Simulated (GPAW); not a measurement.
# 1T-CrSeTe monolayer in an electric field, part 2 of 3

Wanted: the out-of-plane polarisability of 1T-CrSeTe monolayer.

GPAW 26.7.0; GPAW, PAW setups; layer in a repeated cell with vacuum, relaxation of atoms and in-plane cell (the session's first sound run).

So far, dipole along the normal (e·Å): step 2 (relaxing the atoms) -0.0375; step 3 (the slab's potential) -0.0252.

**4. Field on**

Level of this step: GPAW, PAW setups; slab in vacuum (GPAW).

A uniform field along the normal polarises the slab; the atoms stay fixed, so this is the electronic response alone.

Contents of run.py:

```python
import json
import numpy as np
from ase import Atoms
from gpaw import GPAW, PW
from gpaw.external import ConstantElectricField

slab = Atoms(
    ['Te', 'Cr', 'Se'],
    positions=[
        [1.77613, 1.02545, 7.00000],
        [-0.00000, -0.00000, 8.84632],
        [0.00000, 2.05090, 10.19538]],
    cell=[[3.55226, -0.0, 0.0], [-1.77613, 3.07635, 0.0], [0.0, 0.0, 17.1954]],
    pbc=[True, True, False],
    magmoms=[0.0, 3.0, 0.0])

slab.calc = GPAW(mode=PW(400), xc='PBE', kpts={'size': (9, 9, 1), 'gamma': True},
                 occupations={'name': 'fermi-dirac', 'width': 0.05}, nbands='160%',
                 convergence={'density': 1e-05}, maxiter=200,
                 poissonsolver={'dipolelayer': 'xy'},
                 external=ConstantElectricField(-0.2, [0, 0, 1]),
                 symmetry={'tolerance': 1e-3}, txt='slab.txt')
result = {}
energy = slab.get_potential_energy()
fermi = slab.calc.get_fermi_level()
v = slab.calc.get_electrostatic_potential().mean((0, 1)) - fermi
n = slab.calc.get_pseudo_density().mean((0, 1))
L = slab.cell[2, 2]
z = np.arange(len(v)) * L / len(v)
low, high = slab.positions[:, 2].min(), slab.positions[:, 2].max()
below, above = np.interp([low - 4.8, high + 4.8], z, v)
slopes = [np.interp(x, z, np.gradient(v, z)) for x in (low - 4.8, high + 4.8)]
eps = np.array([[slab.calc.get_eigenvalues(k, s) for k in range(len(slab.calc.get_ibz_k_points()))]
                for s in range(slab.calc.get_number_of_spins())]) - fermi
top, bottom = eps[eps < 0].max(), eps[eps > 0].min()
dipole = slab.get_dipole_moment()[2]
print(f'energy {energy:.4f} eV, Fermi level {fermi:.4f} eV, dipole {dipole:.5f} e A')
print(f'potential 4.8 A off the faces, from the Fermi level: lower {below:.4f} eV, upper {above:.4f} eV')
print(f'slope of the potential there: lower {slopes[0]:.5f}, upper {slopes[1]:.5f} eV/A')
print(f'nearest levels on the mesh: {top:.4f} and {bottom:.4f} eV')
print('magnetic moment', round(slab.get_magnetic_moment(), 3))
result.update(energy=energy, fermi=fermi, dipole=dipole, below=below, above=above, slopes=slopes, edges=[top, bottom],
              z=z.tolist(), v=v.tolist(), n=n.tolist(), positions=slab.positions.tolist(),
              forces=slab.get_forces(apply_constraint=False).tolist(), moments=slab.get_magnetic_moments().tolist())
json.dump(result, open('result.json', 'w'))
```

The run is started by

```console
> OMP_NUM_THREADS=1 OPENBLAS_NUM_THREADS=1 python run.py
```

The program printed:

```text
energy -17.0883 eV, Fermi level -0.9233 eV, dipole -0.09365 e A
potential 4.8 A off the faces, from the Fermi level: lower 4.4141 eV, upper 5.9647 eV
slope of the potential there: lower -0.00017, upper 0.00014 eV/A
nearest levels on the mesh: -0.0582 and 0.0019 eV
magnetic moment 2.491
```

Run time: 90 s. Hardware: 1 thread of AMD EPYC 7B13 (Zen 3), shared host; peak memory 0.31 GiB.

Numbers from this step:

* dipole along the normal: -0.09365 e·Å
* levels nearest the Fermi level on the mesh: -0.05819, 0.001939 eV from the Fermi level
* site moments: -0.1164, 2.566, -0.1075 μB
* sum of the site moments: 2.342 μB
* potential below the slab, the applied field's own ramp left out: 4.414 eV from the Fermi level
* potential above the slab, the applied field's own ramp left out: 5.965 eV from the Fermi level

Electrostatic potential energy of an electron (without an applied field's), less the Fermi level, planar mean against z:

```
z (Å)  electrostatic potential energy of an electron (without an applied field's), less the Fermi level, planar mean (eV)
  0.0                                                                                                                5.19
  0.5                                                                                                                4.41
  1.0                                                                                                                4.41
  1.5                                                                                                                4.41
  2.0                                                                                                                4.41
  2.5                                                                                                                4.41
  3.0                                                                                                                4.41
  3.5                                                                                                                4.41
  4.0                                                                                                                4.40
  4.5                                                                                                                4.36
  5.0                                                                                                                4.18
  5.5                                                                                                                3.45
  6.0                                                                                                               0.519
  6.5                                                                                                               -9.29
  7.0                                                                                                               -20.6
  7.5                                                                                                               -9.80
  8.0                                                                                                               -2.54
  8.5                                                                                                               -7.03
  9.0                                                                                                               -10.0
  9.5                                                                                                               -5.77
 10.0                                                                                                               -14.5
 10.5                                                                                                               -9.96
 11.0                                                                                                                1.61
 11.5                                                                                                                4.98
 12.0                                                                                                                5.74
 12.5                                                                                                                5.91
 13.0                                                                                                                5.95
 13.5                                                                                                                5.96
 14.0                                                                                                                5.96
 14.5                                                                                                                5.96
 15.0                                                                                                                5.96
 15.5                                                                                                                5.96
 16.0                                                                                                                5.96
 16.5                                                                                                                5.96
 17.0                                                                                                                5.62
```

The dipole is now -0.0936 e Å, against -0.025 in the run without a field.

**5. In a field**

run.py: that of step 4 with these lines changed.

```diff
@@ -20,3 +20,3 @@
                  poissonsolver={'dipolelayer': 'xy'},
-                 external=ConstantElectricField(-0.2, [0, 0, 1]),
+                 external=ConstantElectricField(-0.1, [0, 0, 1]),
                  symmetry={'tolerance': 1e-3}, txt='slab.txt')
```

The program printed:

```text
energy -17.0806 eV, Fermi level -0.9304 eV, dipole -0.05940 e A
potential 4.8 A off the faces, from the Fermi level: lower 4.7083 eV, upper 5.6918 eV
slope of the potential there: lower -0.00021, upper 0.00011 eV/A
nearest levels on the mesh: -0.0570 and 0.0025 eV
magnetic moment 2.488
```

Wall time 95 s (1 thread); peak memory 0.31 GiB.

Numbers from this step:

| Item | Value |
| --- | --- |
| dipole along the normal | -0.05940 e·Å |
| levels nearest the Fermi level on the mesh | -0.05701, 0.002454 eV from the Fermi level |
| site moments | -0.1164, 2.564, -0.1079 μB |
| sum of the site moments | 2.340 μB |
| potential below the slab, the applied field's own ramp left out | 4.708 eV from the Fermi level |
| potential above the slab, the applied field's own ramp left out | 5.692 eV from the Fermi level |

Electrostatic potential energy of an electron (without an applied field's), less the Fermi level, planar mean against z:

```
z (Å)  electrostatic potential energy of an electron (without an applied field's), less the Fermi level, planar mean (eV)
  0.0                                                                                                                5.20
  0.5                                                                                                                4.71
  1.0                                                                                                                4.71
  1.5                                                                                                                4.71
  2.0                                                                                                                4.71
  2.5                                                                                                                4.71
  3.0                                                                                                                4.71
  3.5                                                                                                                4.71
  4.0                                                                                                                4.69
  4.5                                                                                                                4.65
  5.0                                                                                                                4.47
  5.5                                                                                                                3.72
  6.0                                                                                                               0.762
  6.5                                                                                                               -9.09
  7.0                                                                                                               -20.5
  7.5                                                                                                               -9.69
  8.0                                                                                                               -2.48
  8.5                                                                                                               -7.03
  9.0                                                                                                               -10.1
  9.5                                                                                                               -5.85
 10.0                                                                                                               -14.6
 10.5                                                                                                               -10.1
 11.0                                                                                                                1.39
 11.5                                                                                                                4.72
 12.0                                                                                                                5.47
 12.5                                                                                                                5.64
 13.0                                                                                                                5.68
 13.5                                                                                                                5.69
 14.0                                                                                                                5.69
 14.5                                                                                                                5.69
 15.0                                                                                                                5.69
 15.5                                                                                                                5.69
 16.0                                                                                                                5.69
 16.5                                                                                                                5.69
 17.0                                                                                                                5.47
```

The dipole is now -0.0594 e Å, against -0.025 in the run without a field.

**6. Field on**

run.py: that of step 5 with these lines changed.

```diff
@@ -20,3 +20,3 @@
                  poissonsolver={'dipolelayer': 'xy'},
-                 external=ConstantElectricField(-0.1, [0, 0, 1]),
+                 external=ConstantElectricField(-0.05, [0, 0, 1]),
                  symmetry={'tolerance': 1e-3}, txt='slab.txt')
```

The program printed:

```text
energy -17.0781 eV, Fermi level -0.9343 eV, dipole -0.04228 e A
potential 4.8 A off the faces, from the Fermi level: lower 4.8559 eV, upper 5.5559 eV
slope of the potential there: lower -0.00023, upper 0.00010 eV/A
nearest levels on the mesh: -0.0564 and 0.0027 eV
magnetic moment 2.487
```

Elapsed: 90 s, on 1 thread; peak memory 0.31 GiB.

**7. In a field**

run.py: that of step 6 with these lines changed.

```diff
@@ -20,3 +20,3 @@
                  poissonsolver={'dipolelayer': 'xy'},
-                 external=ConstantElectricField(-0.05, [0, 0, 1]),
+                 external=ConstantElectricField(0.05, [0, 0, 1]),
                  symmetry={'tolerance': 1e-3}, txt='slab.txt')
```

The program printed:

```text
energy -17.0756 eV, Fermi level -0.9428 eV, dipole -0.00802 e A
potential 4.8 A off the faces, from the Fermi level: lower 5.1524 eV, upper 5.2852 eV
slope of the potential there: lower -0.00029, upper 0.00008 eV/A
nearest levels on the mesh: -0.0552 and 0.0032 eV
magnetic moment 2.485
```

Run time: 93 s. Hardware: 1 thread; peak memory 0.31 GiB.

Table of electrostatic potential energy of an electron (without an applied field's), less the Fermi level, planar mean by z:

```
z (Å)  electrostatic potential energy of an electron (without an applied field's), less the Fermi level, planar mean (eV)
  0.0                                                                                                                5.22
  0.5                                                                                                                5.15
  1.0                                                                                                                5.15
  1.5                                                                                                                5.15
  2.0                                                                                                                5.15
  2.5                                                                                                                5.15
  3.0                                                                                                                5.15
  3.5                                                                                                                5.15
  4.0                                                                                                                5.14
  4.5                                                                                                                5.09
  5.0                                                                                                                4.90
  5.5                                                                                                                4.13
  6.0                                                                                                                1.13
  6.5                                                                                                               -8.78
  7.0                                                                                                               -20.3
  7.5                                                                                                               -9.53
  8.0                                                                                                               -2.39
  8.5                                                                                                               -7.01
  9.0                                                                                                               -10.1
  9.5                                                                                                               -5.99
 10.0                                                                                                               -14.8
 10.5                                                                                                               -10.4
 11.0                                                                                                                1.05
 11.5                                                                                                                4.35
 12.0                                                                                                                5.08
 12.5                                                                                                                5.24
 13.0                                                                                                                5.27
 13.5                                                                                                                5.28
 14.0                                                                                                                5.28
 14.5                                                                                                                5.29
 15.0                                                                                                                5.29
 15.5                                                                                                                5.29
 16.0                                                                                                                5.29
 16.5                                                                                                                5.29
 17.0                                                                                                                5.26
```

(Continued in part 3 of 3.)

[Logs are printed without paths, hosts, clocks, repeated set-up lines and the standing remarks that a program may print on its own settings, such as how far it seeks lower states.]

[Hosts, paths, dates, database ids (printed as entryN), source tags and the programs' standing remarks are cut or masked in the printed files.]
